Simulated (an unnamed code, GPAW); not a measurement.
# 1T-MnI2 bilayer, AA in an electric field, part 3 of 3

Wanted: the out-of-plane polarisability of 1T-MnI2 bilayer, AA.

GPAW 26.7.0 and the unnamed code; unnamed-code plane waves; layer without images along its normal, relaxation of atoms and in-plane cell, with D3(BJ) dispersion (the session's first sound run).

So far. Step 5 (In a field): The dipole is now -0.0861 e Å, against 3.9e-4 in the run without a field. Step 8 (Field on): The dipole is now 0.0861 e Å, against 3.9e-4 in the run without a field.

## Step 9: In a field

Level of this step: GPAW, PAW setups; slab in vacuum (GPAW).

The input, run.py:

```python
import json
import numpy as np
from ase import Atoms
from gpaw import GPAW, PW
from gpaw.external import ConstantElectricField

slab = Atoms(
    ['I', 'Mn', 'I', 'I', 'Mn', 'I'],
    positions=[
        [2.03756, 1.17638, 8.00000],
        [0.00000, 0.00000, 9.66533],
        [0.00000, 2.35277, 11.32509],
        [2.03756, 1.17638, 14.72515],
        [-0.00000, -0.00000, 16.38492],
        [0.00000, 2.35277, 18.05025]],
    cell=[[4.07511, -0.0, -0.0], [-2.03756, 3.52915, -0.0], [-0.0, -0.0, 26.0502]],
    pbc=[True, True, False],
    magmoms=[0.0, 4.0, 0.0, 0.0, -4.0, 0.0])

slab.calc = GPAW(mode=PW(400), xc='PBE', kpts={'size': (9, 9, 1), 'gamma': True},
                 occupations={'name': 'fermi-dirac', 'width': 0.05}, nbands='140%',
                 convergence={'density': 1e-05}, maxiter=200,
                 poissonsolver={'dipolelayer': 'xy'},
                 external=ConstantElectricField(0.2, [0, 0, 1]),
                 symmetry={'tolerance': 1e-3}, txt='slab.txt')
result = {}
energy = slab.get_potential_energy()
fermi = slab.calc.get_fermi_level()
v = slab.calc.get_electrostatic_potential().mean((0, 1)) - fermi
n = slab.calc.get_pseudo_density().mean((0, 1))
L = slab.cell[2, 2]
z = np.arange(len(v)) * L / len(v)
low, high = slab.positions[:, 2].min(), slab.positions[:, 2].max()
below, above = np.interp([low - 5.8, high + 5.8], z, v)
slopes = [np.interp(x, z, np.gradient(v, z)) for x in (low - 5.8, high + 5.8)]
eps = np.array([[slab.calc.get_eigenvalues(k, s) for k in range(len(slab.calc.get_ibz_k_points()))]
                for s in range(slab.calc.get_number_of_spins())]) - fermi
top, bottom = eps[eps < 0].max(), eps[eps > 0].min()
dipole = slab.get_dipole_moment()[2]
print(f'energy {energy:.4f} eV, Fermi level {fermi:.4f} eV, dipole {dipole:.5f} e A')
print(f'potential 5.8 A off the faces, from the Fermi level: lower {below:.4f} eV, upper {above:.4f} eV')
print(f'slope of the potential there: lower {slopes[0]:.5f}, upper {slopes[1]:.5f} eV/A')
print(f'nearest levels on the mesh: {top:.4f} and {bottom:.4f} eV')
print('magnetic moment', round(slab.get_magnetic_moment(), 3))
result.update(energy=energy, fermi=fermi, dipole=dipole, below=below, above=above, slopes=slopes, edges=[top, bottom],
              z=z.tolist(), v=v.tolist(), n=n.tolist(), positions=slab.positions.tolist(),
              forces=slab.get_forces(apply_constraint=False).tolist(), moments=slab.get_magnetic_moments().tolist())
json.dump(result, open('result.json', 'w'))
```

Launch:

```bash
$ OMP_NUM_THREADS=1 OPENBLAS_NUM_THREADS=1 python run.py
```

Log:

```text
energy -27.7948 eV, Fermi level 0.0953 eV, dipole 0.17225 e A
potential 5.8 A off the faces, from the Fermi level: lower 5.8733 eV, upper 3.7051 eV
slope of the potential there: lower 0.00000, upper 0.00013 eV/A
nearest levels on the mesh: -0.3604 and 0.3923 eV
magnetic moment 0.0
```

The electrostatic potential energy of an electron (without an applied field's), less the Fermi level, planar mean oscillates, so the rows of the table below give means over windows of 1 Å about each position, cut where the curve ends. Its maxima inside the range that stand out by 2 % of the span (Å: eV): 2.0: 5.87, 9.0: -2.01, 10.4: -2.36, 13.0: 4.04, 15.6: -3.19, 17.1: -3.33. Its minima: 8.0: -14.7, 9.7: -6.67, 11.4: -15.3, 14.7: -15.7, 16.4: -7.74, 18.0: -16.4.

Electrostatic potential energy of an electron (without an applied field's), less the Fermi level, planar mean against z; means over each step:

z (Å), electrostatic potential energy of an electron (without an applied field's), less the Fermi level, planar mean (eV) and a bar from the least value:
```
        0        5.5 #############################
        1        5.9 ##############################
        2        5.9 ##############################
        3        5.9 ##############################
        4        5.9 ##############################
        5        5.9 ##############################
        6        5.6 ##############################
        7        2.0 ########################
        8      -11.1 ###
        9       -3.6 ###############
       10       -4.5 #############
       11      -10.0 ####
       12       -3.4 ###############
       13        3.7 ###########################
       14       -2.8 ################
       15      -11.1 ###
       16       -5.3 ############
       17       -4.9 #############
       18      -12.8 
       19       -0.6 ####################
       20        3.5 ##########################
       21        3.7 ##########################
       22        3.7 ###########################
       23        3.7 ###########################
       24        3.7 ###########################
       25        3.7 ###########################
```

The dipole is now 0.172 e Å, against 3.9e-4 in the run without a field.

## Step 10: Field on

Edit run.py of step 9 so:

```diff
@@ -23,3 +23,3 @@
                  poissonsolver={'dipolelayer': 'xy'},
-                 external=ConstantElectricField(0.2, [0, 0, 1]),
+                 external=ConstantElectricField(0.3, [0, 0, 1]),
                  symmetry={'tolerance': 1e-3}, txt='slab.txt')
```

Log:

```text
energy -27.8163 eV, Fermi level 0.0946 eV, dipole 0.25861 e A
potential 5.8 A off the faces, from the Fermi level: lower 6.4194 eV, upper 3.1640 eV
slope of the potential there: lower 0.00003, upper 0.00016 eV/A
nearest levels on the mesh: -0.2961 and 0.3281 eV
magnetic moment 0.0
```

The dipole is now 0.259 e Å, against 3.9e-4 in the run without a field.

## Step 11: The series

The members are put on one axis.

This step: induced dipole against applied field (GPAW 26.7.0).

Table of dipole along the normal by field:

```csv
field (V/Å),dipole along the normal (e·Å)
-0.200,-0.172
-0.100,-0.0861
-0.050,-0.0430
0.000,3.9e-4
0.050,0.0430
0.100,0.0861
0.200,0.172
0.300,0.259
```

## Step 12: A changed run

One more run, with changed settings.

This step: GPAW, PAW setups; slab in vacuum (GPAW 26.7.0).

Edit run.py of step 10 so:

```diff
@@ -4,3 +4,2 @@
 from gpaw import GPAW, PW
-from gpaw.external import ConstantElectricField
 
@@ -16,3 +15,3 @@
     cell=[[4.07511, -0.0, -0.0], [-2.03756, 3.52915, -0.0], [-0.0, -0.0, 26.0502]],
-    pbc=[True, True, False],
+    pbc=[True, True, True],
     magmoms=[0.0, 4.0, 0.0, 0.0, -4.0, 0.0])
@@ -21,5 +20,4 @@
                  occupations={'name': 'fermi-dirac', 'width': 0.05}, nbands='140%',
-                 convergence={'density': 1e-05}, maxiter=200,
+                 convergence={'density': 1e-05}, maxiter=50,
                  poissonsolver={'dipolelayer': 'xy'},
-                 external=ConstantElectricField(0.3, [0, 0, 1]),
                  symmetry={'tolerance': 1e-3}, txt='slab.txt')
```

Log:

```text
AssertionError
```

The program refused the input before any cycle.

The fault put into the input: a dipole layer in a cell that repeats along the normal (pbc_z = true).

## Step 13: Outcome

```json
{
 "work function, both faces (Fermi level placed in the gap by the smearing)": "4.79 eV",
 "ionisation energy from the upper face (highest filled level on the mesh)": "5.28 eV",
 "electron affinity from the upper face (lowest empty Kohn-Sham level on the mesh)": "4.26 eV",
 "dipole along the normal": "3.9e-4 e Å, near the numerical noise",
 "induced dipole per field": "0.862 e Å per V/Å",
 "out-of-plane polarisability per area, α/(ε0 A)": "10.8 Å"
}
```

In words: The field induces 0.862 e Å per V/Å, a polarisable thickness α/(ε0 A) of 10.8 Å beside 10.1 Å between the outermost nuclei. A perfect conductor would give the distance between its two image planes; a dielectric of thickness t gives t(1 - 1/ε). The levels nearest the Fermi level on the mesh lie 1.01 eV apart, so the slab is gapped there: the smearing puts the Fermi level inside the gap, and from either face the ionisation energy is the work function plus 0.49 eV. Both are Kohn-Sham levels on the mesh, and semilocal gaps are too small, so the affinity tends to come out too large and the ionisation energy too small. The induced dipole is linear in the field over this range. The starting lattice was a guess from atomic radii; the relaxation moved it by 7 %. The layers' spacing was relaxed with a D3(BJ) dispersion term, which the later single points do not need. With elements this heavy, spin-orbit coupling can move band edges by tenths of an eV. The small printed dipole stands for a step of -5.0 meV from the lower to the upper face, and the probes find -0.014 meV; values this small are near the numerical noise of both. One magnetic start was tried; another order may lie lower. The layer's cell and atoms come from the relaxation; spin-orbit coupling and temperature are left out.

[Logs are printed without paths, hosts, clocks, repeated set-up lines and the standing remarks that a program may print on its own settings, such as how far it seeks lower states.]

[Hosts, paths, dates, database ids (printed as entryN), source tags and the programs' standing remarks are cut or masked in the printed files.]
